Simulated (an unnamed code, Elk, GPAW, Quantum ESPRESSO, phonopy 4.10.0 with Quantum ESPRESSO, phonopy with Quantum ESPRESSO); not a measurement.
**Ba2C (Fm-3m): zone-centre modes from displaced atoms**

Is this structure of Ba2C (Fm-3m) stable at the zone centre?

Main program and level: Quantum ESPRESSO 7.5; DFT PBE, scalar-relativistic, plane waves, JTH PAW pseudopotentials (first level).

The structure was built from a prototype and need not be the compound's stable phase.

**1. Set-up**

The structure is cubic, space group Fm-3m (No. 225). Conventional cell: a = 7.825 Å, b = 7.825 Å, c = 7.825 Å, α = 90.00°, β = 90.00°, γ = 90.00°. Nearest to Ba lie 4 C at 3.39 Å. Nearest to C lie 8 Ba at 3.39 Å. Farther neighbours are not listed.

Structure file:

```cif
data_structure
_symmetry_space_group_name_H-M 'P 1'
_symmetry_Int_Tables_number 1
_cell_length_a 5.5331
_cell_length_b 5.5331
_cell_length_c 5.5331
_cell_angle_alpha 60.000
_cell_angle_beta 60.000
_cell_angle_gamma 60.000
_cell_volume 119.78
loop_
_atom_site_label
_atom_site_type_symbol
_atom_site_fract_x
_atom_site_fract_y
_atom_site_fract_z
_atom_site_occupancy
Ba1 Ba 0.25000 0.25000 0.25000 1
Ba2 Ba 0.75000 0.75000 0.75000 1
C3 C 0.00000 0.00000 0.00000 1
```

**2. A probe with smearing**

A cheap run with smearing and empty bands tells whether the crystal has a gap, which sets the smearing width and the k meshes later on.

This step: DFT PBE, scalar-relativistic, plane waves, PAW; PAW set soft_1 (unnamed code).

input.yaml

```yaml
crystal:
  lattice:
    - [0.0, 3.91252, 3.91252]
    - [3.91252, 0.0, 3.91252]
    - [3.91252, 3.91252, 0.0]
  atoms:
    - { symbol: Ba, position: [0.25, 0.25, 0.25] }
    - { symbol: Ba, position: [0.75, 0.75, 0.75] }
    - { symbol: C, position: [0.0, 0.0, 0.0] }
kpoints:
  mp_grid: { grid: [4, 4, 4] }
hamiltonian:
  xc: pbe
  pseudopotentials: { kind: paw, paw: { folder: soft_1 } }
scf:
  occupations: { method: gaussian, width: 0.1 }
output:
  forces: true
  stress: true
  eigenvalues: true
```

Started as:

```
> dft run input.yaml --threads 2 --pin off --max-ram 5120MiB --backend cpu --events-out ev --progress --plain --runs-dir out
```

Numbers of over 12 decimals in the logs are rounded to 6 here.

The log of the run:

```text
Engine: dft, x86_64-unknown-linux-gnu
Pseudopotentials: kind: paw
Pseudopotential: Ba, paw, valence charge 10, recommended cutoff 420 eV (normal), soft_1/Ba.paw
Pseudopotential: C, paw, valence charge 4, recommended cutoff 420 eV (normal), soft_1/C.paw
Functional definition: PBE
  parameter kappa = 0.804
  parameter beta = 0.066725
  exchange = pbe_x(kappa = kappa, mu = beta*pi^2/3)
  correlation = pbe_c(beta = beta)
Crystal: 3 atoms, lattice volume = 119.784 Å³
Basis set: ecut = 420 eV, 2277 PW (Γ), exchange–correlation on 80×80×80 points (8 copies of the dense FFT grid, shifted against one another)
Bands: 16, of which v1, the nominal top of the filled ones, is band 12 counted from 1 (11 counted from 0)
Symmetry: 48 space group operations
Space group: Fm-3m (ITA 225), of the structure as read, at distance tolerance 4.9e-5 Å
k-points: 8 of 64
Non-local potential: Ba, projectors of the file, l = 0: 3, l = 1: 2, l = 2: 2, l = 3: 2
[...]
E_ewald      = -1229.793862
  E_smearing   = -0.006128  (= −TS)
  E_closure    = -0.000000  (closes the sum)
  Σ components = -12147.595496   (vs F -12147.595496, Δ=0.00e0)
--- Forces (eV/Å), atoms counted from 1 ---
  atom   1  Ba     0.00000000     0.00000000     0.00000000
  atom   2  Ba     0.00000000    -0.00000000    -0.00000000
  atom   3  C     -0.00000000    -0.00000000     0.00000000
  max |Σ_I F_I| component: 8.33e-17 eV/Å
--- Stress (GPa, compression-positive) ---
       -5.308458      -0.000000       0.000000
        0.000000      -5.308458      -0.000000
       -0.000000      -0.000000      -5.308458
  P = ⅓ Tr σ = -5.3085 GPa (-53.085 kbar)
--- Band table (eV; the first three rows and the last of 8) ---
  k-point 0: bands = [... 8 lower, -1.3161, 5.3143, 5.3143, 5.3143, 5.8435, 6.9827, 6.9827, 9.7425]
  k-point 1: bands = [... 8 lower, -1.1970, 5.0584, 5.6010, 5.6010, 7.3319, 7.4420, 7.4420, 8.6317]
  k-point 2: bands = [... 8 lower, -1.0932, 5.4433, 5.9707, 5.9707, 7.6363, 8.2569, 8.2569, 8.9000]
  k-point 7: bands = [... 8 lower, -1.0601, 5.6939, 5.6939, 6.2209, 6.7037, 8.0536, 8.0536, 8.8481]
[key lines of the parts left out:]
SCF converged after 7 iterations
Free energy (F): -12147.595496 eV
Fermi energy:    6.433568 eV
```

The job ended after 1.3 s (2 threads of Intel Xeon 6975P-C (Granite Rapids), shared host; peak memory 0.4 GiB; 1.6 s of CPU time).

Worked out from the results:

```yaml
pressure: -5.308 GPa
volume_per_atom: 39.93 Å³
gap_on_the_k_mesh: 0 eV
```

No gap opens on this mesh, so smearing is kept; the start stands at -5.3 GPa.

**3. Relaxing the cell, Quantum ESPRESSO PBE**

A level has its own equilibrium cell, which is sought here; levels that aren't relaxed below take the first one's cell. Plane waves with JTH PAW potentials: the basis doesn't move with the atoms and converges with the cutoff.

This step: DFT PBE, scalar-relativistic, plane waves, JTH PAW pseudopotentials (Quantum ESPRESSO 7.5).

relax.py

```python
import os
import numpy as np
from ase.io import read, write
from ase.calculators.espresso import Espresso, EspressoProfile
from ase.constraints import FixSymmetry
from ase.optimize import BFGS
from ase.filters import FrechetCellFilter

def calculator(label):
    return Espresso(profile=EspressoProfile(command='mpirun -n 2 pw.x -nk 2', pseudo_dir=os.path.abspath('pseudo')), directory=label,
                    pseudopotentials={'Ba': 'Ba.upf', 'C': 'C.upf'}, kpts=(10, 10, 10),
                    input_data=dict(ecutwfc=68.0, ecutrho=340.0, occupations='smearing', smearing='fd', degauss=0.00735, conv_thr=1e-10,
                                    mixing_beta=0.7, electron_maxstep=200, tprnfor=True, tstress=True))

atoms = read('POSCAR')
atoms.set_constraint(FixSymmetry(atoms, symprec=1e-3))
atoms.calc = calculator('relax')
opt = BFGS(FrechetCellFilter(atoms), trajectory='relax.traj')
if not opt.run(fmax=0.002, steps=80):
    raise RuntimeError('relaxation not converged')
print('cell', atoms.cell.cellpar().round(4), 'volume per atom', round(atoms.get_volume() / len(atoms), 4))
```

POSCAR

```
Ba C 
 1.0000000000000000
     0.0000000000000000    3.9125200000000002    3.9125200000000002
     3.9125200000000002    0.0000000000000000    3.9125200000000002
     3.9125200000000002    3.9125200000000002    0.0000000000000000
 Ba  C  
   2   1
Direct
  0.2500000000000000  0.2500000000000000  0.2500000000000000
  0.7500000000000000  0.7500000000000000  0.7500000000000000
  0.0000000000000000  0.0000000000000000 -0.0000000000000000
```

Started as:

```
> python relax.py
```

The log of the run:

```text
[clock times left out]
Step          Energy          fmax
BFGS:    0   -12117.279806        1.216828
BFGS:    1   -12117.342320        1.167540
BFGS:    2   -12117.834882        0.386213
BFGS:    3   -12117.869577        0.187608
BFGS:    4   -12117.877221        0.016504
BFGS:    5   -12117.877484        0.000303
cell [ 5.0291  5.0291  5.0291 60.     60.     60.    ] volume per atom 29.9804
```

Step by step:

| step | energy less that of the first step (eV) | volume (Å³) |
| --- | --- | --- |
| 1 | 0.0000 | 119.78 |
| 2 | -0.0625 | 117.72 |
| 3 | -0.5551 | 96.38 |
| 4 | -0.5898 | 87.31 |
| 5 | -0.5974 | 90.18 |
| 6 | -0.5977 | 89.94 |

| conventional cell, symmetrised | before | after | change |
| --- | --- | --- | --- |
| a (Å) | 7.825 | 7.112 | -9.1 % |
| b (Å) | 7.825 | 7.112 | -9.1 % |
| c (Å) | 7.825 | 7.112 | -9.1 % |
| volume (Å³/atom) | 39.93 | 29.98 | -24.9 % |

Final coordinates:

```
Ba C
1.0
     0.00000    3.55612    3.55612
     3.55612    0.00000    3.55612
     3.55612    3.55612    0.00000
Ba C
2 1
Direct
  0.25000 0.25000 0.25000
  0.75000 0.75000 0.75000
  0.00000 0.00000 0.00000
```

Numbers from this step:

```yaml
volume_per_atom: 29.98 Å³
```

The cutoff is raised for this step, since the stress converges more slowly than the forces and a low one would shrink the cell.

**4. Forces on displaced atoms, Quantum ESPRESSO PBE (own cell)**

At the zone centre all cells move alike, so single atoms of the unit cell are moved, by 0.03 Å along the few directions that symmetry leaves unlike.

forces.py

```python
import os
import numpy as np
from ase.io import read, write
from ase.calculators.espresso import Espresso, EspressoProfile
from glob import glob

def calculator(label):
    return Espresso(profile=EspressoProfile(command='mpirun -n 2 pw.x -nk 2', pseudo_dir=os.path.abspath('pseudo')), directory=label,
                    pseudopotentials={'Ba': 'Ba.upf', 'C': 'C.upf'}, kpts=(10, 10, 10),
                    input_data=dict(ecutwfc=50.0, ecutrho=250.0, occupations='smearing', smearing='fd', degauss=0.00735, conv_thr=1e-10,
                                    mixing_beta=0.7, electron_maxstep=200, tprnfor=True, tstress=False))

forces = []
for name in sorted(glob('POSCAR-*')):
    atoms = read(name, format='vasp')
    atoms.calc = calculator(name.replace('POSCAR', 'disp'))
    forces.append(atoms.get_forces())
    print(name, 'energy', round(atoms.get_potential_energy(), 6), 'eV  largest force', round(float(abs(forces[-1]).max()), 5), 'eV/A', flush=True)
np.save('forces.npy', np.array(forces))
```

POSCAR

```
Ba C 
 1.0000000000000000
     0.0000000000000000    3.5561193000000055    3.5561193000000011
     3.5561193000000020    0.0000000000000000    3.5561193000000011
     3.5561193000000020    3.5561193000000055    0.0000000000000000
 Ba  C  
   2   1
Direct
  0.2500000000000001  0.2500000000000000  0.2500000000000000
  0.7500000000000000  0.7500000000000000  0.7500000000000000
  0.0000000000000000  0.0000000000000000 -0.0000000000000000
```

displace.py

```python
import phonopy
from phonopy.interface.calculator import read_crystal_structure, write_supercells_with_displacements

cell, info = read_crystal_structure('POSCAR', interface_mode='vasp')
ph = phonopy.Phonopy(cell, supercell_matrix=[1, 1, 1], primitive_matrix='P')
ph.generate_displacements(distance=0.03)
write_supercells_with_displacements('vasp', ph.supercell, ph.supercells_with_displacements)
ph.save('phonopy_disp.yaml')
print(len(ph.supercells_with_displacements), 'displaced supercells of', len(ph.supercell), 'atoms')
```

Started as:

```
> python displace.py
> python forces.py
```

The log of the run:

```text
POSCAR-001 energy -12117.863465 eV  largest force 0.03787 eV/A
POSCAR-002 energy -12117.863838 eV  largest force 0.02673 eV/A
```

The largest force components lie between 0.027 and 0.038 eV/Å. The forces are taken at 50 Ry, well under the cutoff of the relaxation, so they carry a larger basis error.

**5. From forces to phonons, Quantum ESPRESSO PBE (own cell)**

Forces over shifts give the constants, symmetry fills in the rest, and the drift of the forces is removed so that the acoustic modes vanish at Γ.

phonons.py

```python
import numpy as np
import phonopy

ph = phonopy.load('phonopy_disp.yaml', produce_fc=False, is_nac=False)
f = np.load('forces.npy')
ph.forces = f - f.mean(axis=1, keepdims=True)
ph.produce_force_constants()
ph.symmetrize_force_constants()
ph.run_qpoints([[0, 0, 0]])
print('THz', np.round(ph.qpoints.frequencies[0], 3))
ph.set_irreps([0, 0, 0], degeneracy_tolerance=0.05)
ph.show_irreps()
```

Started as:

```
> python phonons.py
```

The log of the run:

```text
THz [-0.    -0.     0.     2.233  2.233  2.233  5.359  5.359  5.359]

-------------------------------
  Irreducible representations
-------------------------------
q-point: [0. 0. 0.]
Point group: m-3m
Point group at q-point: m-3m

Original rotation matrices:

     1         2         3         4         5         6
 --------  --------  --------  --------  --------  --------
  1  0  0  -1  0  0   1  1  1  -1 -1 -1   0  1  0   0 -1  0
  0  1  0   0 -1  0   0  0 -1   0  0  1   1  0  0  -1  0  0
  0  0  1   0  0 -1  -1  0  0   1  0  0  -1 -1 -1   1  1  1

     7         8         9        10        11        12
 --------  --------  --------  --------  --------  --------
  0  0 -1   0  0  1  -1 -1 -1   1  1  1   0 -1  0   0  1  0
  1  1  1  -1 -1 -1   0  0  1   0  0 -1  -1  0  0   1  0  0
  0 -1  0   0  1  0   0  1  0   0 -1  0   0  0 -1   0  0  1

    13        14        15        16        17        18
 --------  --------  --------  --------  --------  --------
  0  0  1   0  0 -1  -1  0  0   1  0  0   0  0  1   0  0 -1
 -1 -1 -1   1  1  1   0 -1  0   0  1  0   1  0  0  -1  0  0
  1  0  0  -1  0  0   1  1  1  -1 -1 -1   0  1  0   0 -1  0

    19        20        21        22        23        24
 --------  --------  --------  --------  --------  --------
 -1  0  0   1  0  0  -1 -1 -1   1  1  1   0 -1  0   0  1  0
  1  1  1  -1 -1 -1   0  1  0   0 -1  0   0  0 -1   0  0  1
  0  0 -1   0  0  1   1  0  0  -1  0  0   1  1  1  -1 -1 -1

    25        26        27        28        29        30
 --------  --------  --------  --------  --------  --------
  0  1  0   0 -1  0   0  0 -1   0  0  1   1  0  0  -1  0  0
 -1 -1 -1   1  1  1   0 -1  0   0  1  0   0  0  1   0  0 -1
  0  0  1   0  0 -1  -1  0  0   1  0  0  -1 -1 -1   1  1  1

    31        32        33        34        35        36
 --------  --------  --------  --------  --------  --------
  1  1  1  -1 -1 -1   0  1  0   0 -1  0   0  0 -1   0  0  1
[...]
37        38        39        40        41        42
 --------  --------  --------  --------  --------  --------
[...]
43        44        45        46        47        48
 --------  --------  --------  --------  --------  --------
[...]
Transformation matrix:

 0.000  0.500  0.500
 0.500  0.000  0.500
 0.500  0.500  0.000

Rotation matrices after transformation matrix:

     E         i        C4        S4       C4^2       sgh
 --------  --------  --------  --------  --------  --------
[...]
C4        S4       C4^2       sgh       C2        sgd
 --------  --------  --------  --------  --------  --------
[...]
C4^2       sgh       C2        sgd       C3        S6
 --------  --------  --------  --------  --------  --------
[...]
C2        sgd       C3        S6        C4        S4
 --------  --------  --------  --------  --------  --------
[...]
C3        S6        C2        sgd       C3        S6
 --------  --------  --------  --------  --------  --------
[...]
C4        S4        C3        S6        C4        S4
 --------  --------  --------  --------  --------  --------
[...]
0  1  0   0 -1  0   0  0  1   0  0 -1   0  0  1   0  0 -1
  1  0  0  -1  0  0   1  0  0  -1  0  0   0 -1  0   0  1  0

    C3        S6        C2        sgd       C3        S6
 --------  --------  --------  --------  --------  --------
  0 -1  0   0  1  0  -1  0  0   1  0  0   0 -1  0   0  1  0
  0  0  1   0  0 -1   0  0  1   0  0 -1   0  0 -1   0  0  1
 -1  0  0   1  0  0   0  1  0   0 -1  0   1  0  0  -1  0  0

    C2        sgd       C3        S6        C4        S4
 --------  --------  --------  --------  --------  --------
 -1  0  0   1  0  0   0  1  0   0 -1  0   1  0  0  -1  0  0
  0  0 -1   0  0  1   0  0 -1   0  0  1   0  0 -1   0  0  1
  0 -1  0   0  1  0  -1  0  0   1  0  0   0  1  0   0 -1  0

Character table:

  1 (  -0.000): T1u
    ( 3,   0.0) ( 3, 180.0) ( 1,   0.0) ( 1, 180.0) ( 1, 180.0) ( 1,   0.0)
    ( 1,   0.0) ( 1, 180.0) ( 1, 180.0) ( 1,   0.0) ( 1, 180.0) ( 1,   0.0)
    ( 1, 180.0) ( 1,   0.0) ( 1, 180.0) ( 1,   0.0) ( 0,   0.0) ( 0,   0.0)
    ( 1, 180.0) ( 1,   0.0) ( 0,   0.0) ( 0,   0.0) ( 1,   0.0) ( 1, 180.0)
    ( 0,   0.0) ( 0,   0.0) ( 1, 180.0) ( 1,   0.0) ( 0,   0.0) ( 0,   0.0)
    ( 1,   0.0) ( 1, 180.0) ( 0,   0.0) ( 0,   0.0) ( 1,   0.0) ( 1, 180.0)
    ( 0,   0.0) ( 0,   0.0) ( 1, 180.0) ( 1,   0.0) ( 0,   0.0) ( 0,   0.0)
    ( 1, 180.0) ( 1,   0.0) ( 0,   0.0) ( 0,   0.0) ( 1,   0.0) ( 1, 180.0)

  4 (   2.233): T2g
    ( 3,   0.0) ( 3,   0.0) ( 1, 180.0) ( 1, 180.0) ( 1, 180.0) ( 1, 180.0)
    ( 1, 180.0) ( 1, 180.0) ( 1, 180.0) ( 1, 180.0) ( 1,   0.0) ( 1,   0.0)
    ( 1, 180.0) ( 1, 180.0) ( 1,   0.0) ( 1,   0.0) ( 0,   0.0) ( 0,   0.0)
    ( 1,   0.0) ( 1,   0.0) ( 0,   0.0) ( 0,   0.0) ( 1, 180.0) ( 1, 180.0)
    ( 0,   0.0) ( 0,   0.0) ( 1,   0.0) ( 1,   0.0) ( 0,   0.0) ( 0,   0.0)
    ( 1, 180.0) ( 1, 180.0) ( 0,   0.0) ( 0,   0.0) ( 1, 180.0) ( 1, 180.0)
    ( 0,   0.0) ( 0,   0.0) ( 1,   0.0) ( 1,   0.0) ( 0,   0.0) ( 0,   0.0)
    ( 1,   0.0) ( 1,   0.0) ( 0,   0.0) ( 0,   0.0) ( 1, 180.0) ( 1, 180.0)

  7 (   5.359): T1u
    ( 3,   0.0) ( 3, 180.0) ( 1,   0.0) ( 1, 180.0) ( 1, 180.0) ( 1,   0.0)
    ( 1,   0.0) ( 1, 180.0) ( 1, 180.0) ( 1,   0.0) ( 1, 180.0) ( 1,   0.0)
    ( 1, 180.0) ( 1,   0.0) ( 1, 180.0) ( 1,   0.0) ( 0,   0.0) ( 0,   0.0)
    ( 1, 180.0) ( 1,   0.0) ( 0,   0.0) ( 0,   0.0) ( 1,   0.0) ( 1, 180.0)
    ( 0,   0.0) ( 0,   0.0) ( 1, 180.0) ( 1,   0.0) ( 0,   0.0) ( 0,   0.0)
    ( 1,   0.0) ( 1, 180.0) ( 0,   0.0) ( 0,   0.0) ( 1,   0.0) ( 1, 180.0)
    ( 0,   0.0) ( 0,   0.0) ( 1, 180.0) ( 1,   0.0) ( 0,   0.0) ( 0,   0.0)
    ( 1, 180.0) ( 1,   0.0) ( 0,   0.0) ( 0,   0.0) ( 1,   0.0) ( 1, 180.0)
```

Numbers from this step:

* highest optical zone-centre mode (no LO-TO term): 178.8 cm⁻¹
* lowest optical zone-centre mode: 74.49 cm⁻¹

No LO-TO term; unit eigenvectors of the mass-weighted matrix. Modes at Γ, with each element's share of the kinetic energy:

| mode | frequency (cm⁻¹) | symmetry | Ba % | C % |
| --- | --- | --- | --- | --- |
| 1 | 0.0 | T1u | 96 | 4 |
| 2 | 0.0 | T1u | 96 | 4 |
| 3 | 0.0 | T1u | 96 | 4 |
| 4 | 74.5 | T2g | 100 | 0 |
| 5 | 74.5 | T2g | 100 | 0 |
| 6 | 74.5 | T2g | 100 | 0 |
| 7 | 178.8 | T1u | 4 | 96 |
| 8 | 178.8 | T1u | 4 | 96 |
| 9 | 178.8 | T1u | 4 | 96 |

Displacements in mode 5 (74.5 cm⁻¹), the largest set to 1:
```
Ba1 -0.48 -0.34  1.00
Ba2  0.48  0.34 -1.00
C3   0.00  0.00  0.00
```

Displacements in mode 8 (178.8 cm⁻¹), the largest set to 1:
```
Ba1  0.00 -0.01 -0.04
Ba2  0.00 -0.01 -0.04
C3   0.00  0.20  1.00
```

The lowest optical mode at Γ lies at 74 cm⁻¹.

**6. Forces on displaced atoms, Elk PBE**

An all-electron basis needs no pseudopotential; its forces carry a basis error. Each shift is made both ways, which removes forces left at rest.

This step: DFT PBE, all-electron LAPW, scalar-relativistic valence (Elk 11.2.3 (patched)).

forces.py

```python
import os
import numpy as np
from ase.io import read, write
from ase.calculators.elk import ELK, ElkProfile
from glob import glob

def calculator(label):
    return ELK(profile=ElkProfile(command='elk', sppath=os.path.abspath('species') + '/'), directory=label, tasks=[0], xctype=20, ngridk=np.array((10, 10, 10)),
               rgkmax=7.5, gmaxvr=14.0, lmaxo=8, lmaxapw=10, stype=3, swidth=0.00367, epspot=1e-8, epsengy=1e-6, maxscl=200, mixtype=3, nempty=6)

forces = []
for name in sorted(glob('POSCAR-*')):
    atoms = read(name, format='vasp')
    atoms.calc = calculator(name.replace('POSCAR', 'disp'))
    forces.append(atoms.get_forces())
    print(name, 'energy', round(atoms.get_potential_energy(), 6), 'eV  largest force', round(float(abs(forces[-1]).max()), 5), 'eV/A', flush=True)
np.save('forces.npy', np.array(forces))
```

POSCAR is that of step 4.

displace.py: that of step 4 with these lines changed.

```diff
@@ -5,3 +5,3 @@
 ph = phonopy.Phonopy(cell, supercell_matrix=[1, 1, 1], primitive_matrix='P')
-ph.generate_displacements(distance=0.03)
+ph.generate_displacements(distance=0.03, is_plusminus=True)
 write_supercells_with_displacements('vasp', ph.supercell, ph.supercells_with_displacements)
```

Started as:

```
> python displace.py
> OMP_NUM_THREADS=2 python forces.py
```

The log of the run:

```text
POSCAR-001 energy -444001.786269 eV  largest force 0.03549 eV/A
POSCAR-002 energy -444001.786271 eV  largest force 0.03619 eV/A
```

The run was cut off at its time limit.

The time allotted to this level ran out, so this level gives no phonons.

**7. Forces on displaced atoms, GPAW PBE szp(dzp)**

Atomic orbitals (szp(dzp)) on a grid make a smaller and less complete basis than plane waves.

This step: DFT PBE, scalar-relativistic, numerical atomic orbitals (szp(dzp)), GPAW PAW setups (GPAW 26.7.0).

forces.py

```python
import os
import numpy as np
from ase.io import read, write
from gpaw import GPAW, FermiDirac
from glob import glob
from ase.parallel import parprint, world

def calculator(label):
    return GPAW(mode='lcao', basis='szp(dzp)', h=0.14, xc='PBE', kpts={'size': (10, 10, 10), 'gamma': True},
                occupations=FermiDirac(0.1), convergence={'density': 1e-7}, maxiter=200, txt=label + '.txt')

forces = []
for name in sorted(glob('POSCAR-*')):
    atoms = read(name, format='vasp')
    atoms.calc = calculator(name.replace('POSCAR', 'disp'))
    forces.append(atoms.get_forces())
    parprint(name, 'energy', round(atoms.get_potential_energy(), 6), 'eV  largest force', round(float(abs(forces[-1]).max()), 5), 'eV/A', flush=True)
if world.rank == 0:
    np.save('forces.npy', np.array(forces))
```

POSCAR is that of step 6.

displace.py: that of step 6 with these lines changed.

```diff
@@ -5,3 +5,3 @@
 ph = phonopy.Phonopy(cell, supercell_matrix=[1, 1, 1], primitive_matrix='P')
-ph.generate_displacements(distance=0.03, is_plusminus=True)
+ph.generate_displacements(distance=0.03)
 write_supercells_with_displacements('vasp', ph.supercell, ph.supercells_with_displacements)
```

Started as:

```
> python displace.py
> mpirun -n 2 gpaw python forces.py
```

The log of the run:

```text

```

The run was cut off at its time limit.

The time allotted to this level ran out, so this level gives no phonons.

**8. Summary of results**

```json
{"space group after relaxation": "Fm-3m", "highest optical zone-centre mode (no LO-TO term) (first level)": "178.8 cm⁻¹"}
```

What this shows: With Quantum ESPRESSO PBE the optical modes of Ba2C at the zone centre run from 74 to 179 cm⁻¹, so it is stable at Γ. No phonons were obtained from Elk PBE and GPAW PBE szp(dzp). These are harmonic frequencies at zero temperature: anharmonic shifts and linewidths and thermal expansion are left out. Spin-orbit coupling is left out, which can matter for the heavy elements here. In a metal the frequencies hang on the k mesh and the smearing, most of all near Kohn anomalies. The structure is a hypothetical one, built on a prototype.

[Host names and launcher messages were left out of these logs when they were recorded.]

[Logs are printed without paths, hosts, clocks, repeated set-up lines and the standing remarks that a program may print on its own settings, such as how far it seeks lower states.]

[Hosts, paths, dates, database ids (printed as entryN), source tags and the programs' standing remarks are cut or masked in the printed files.]
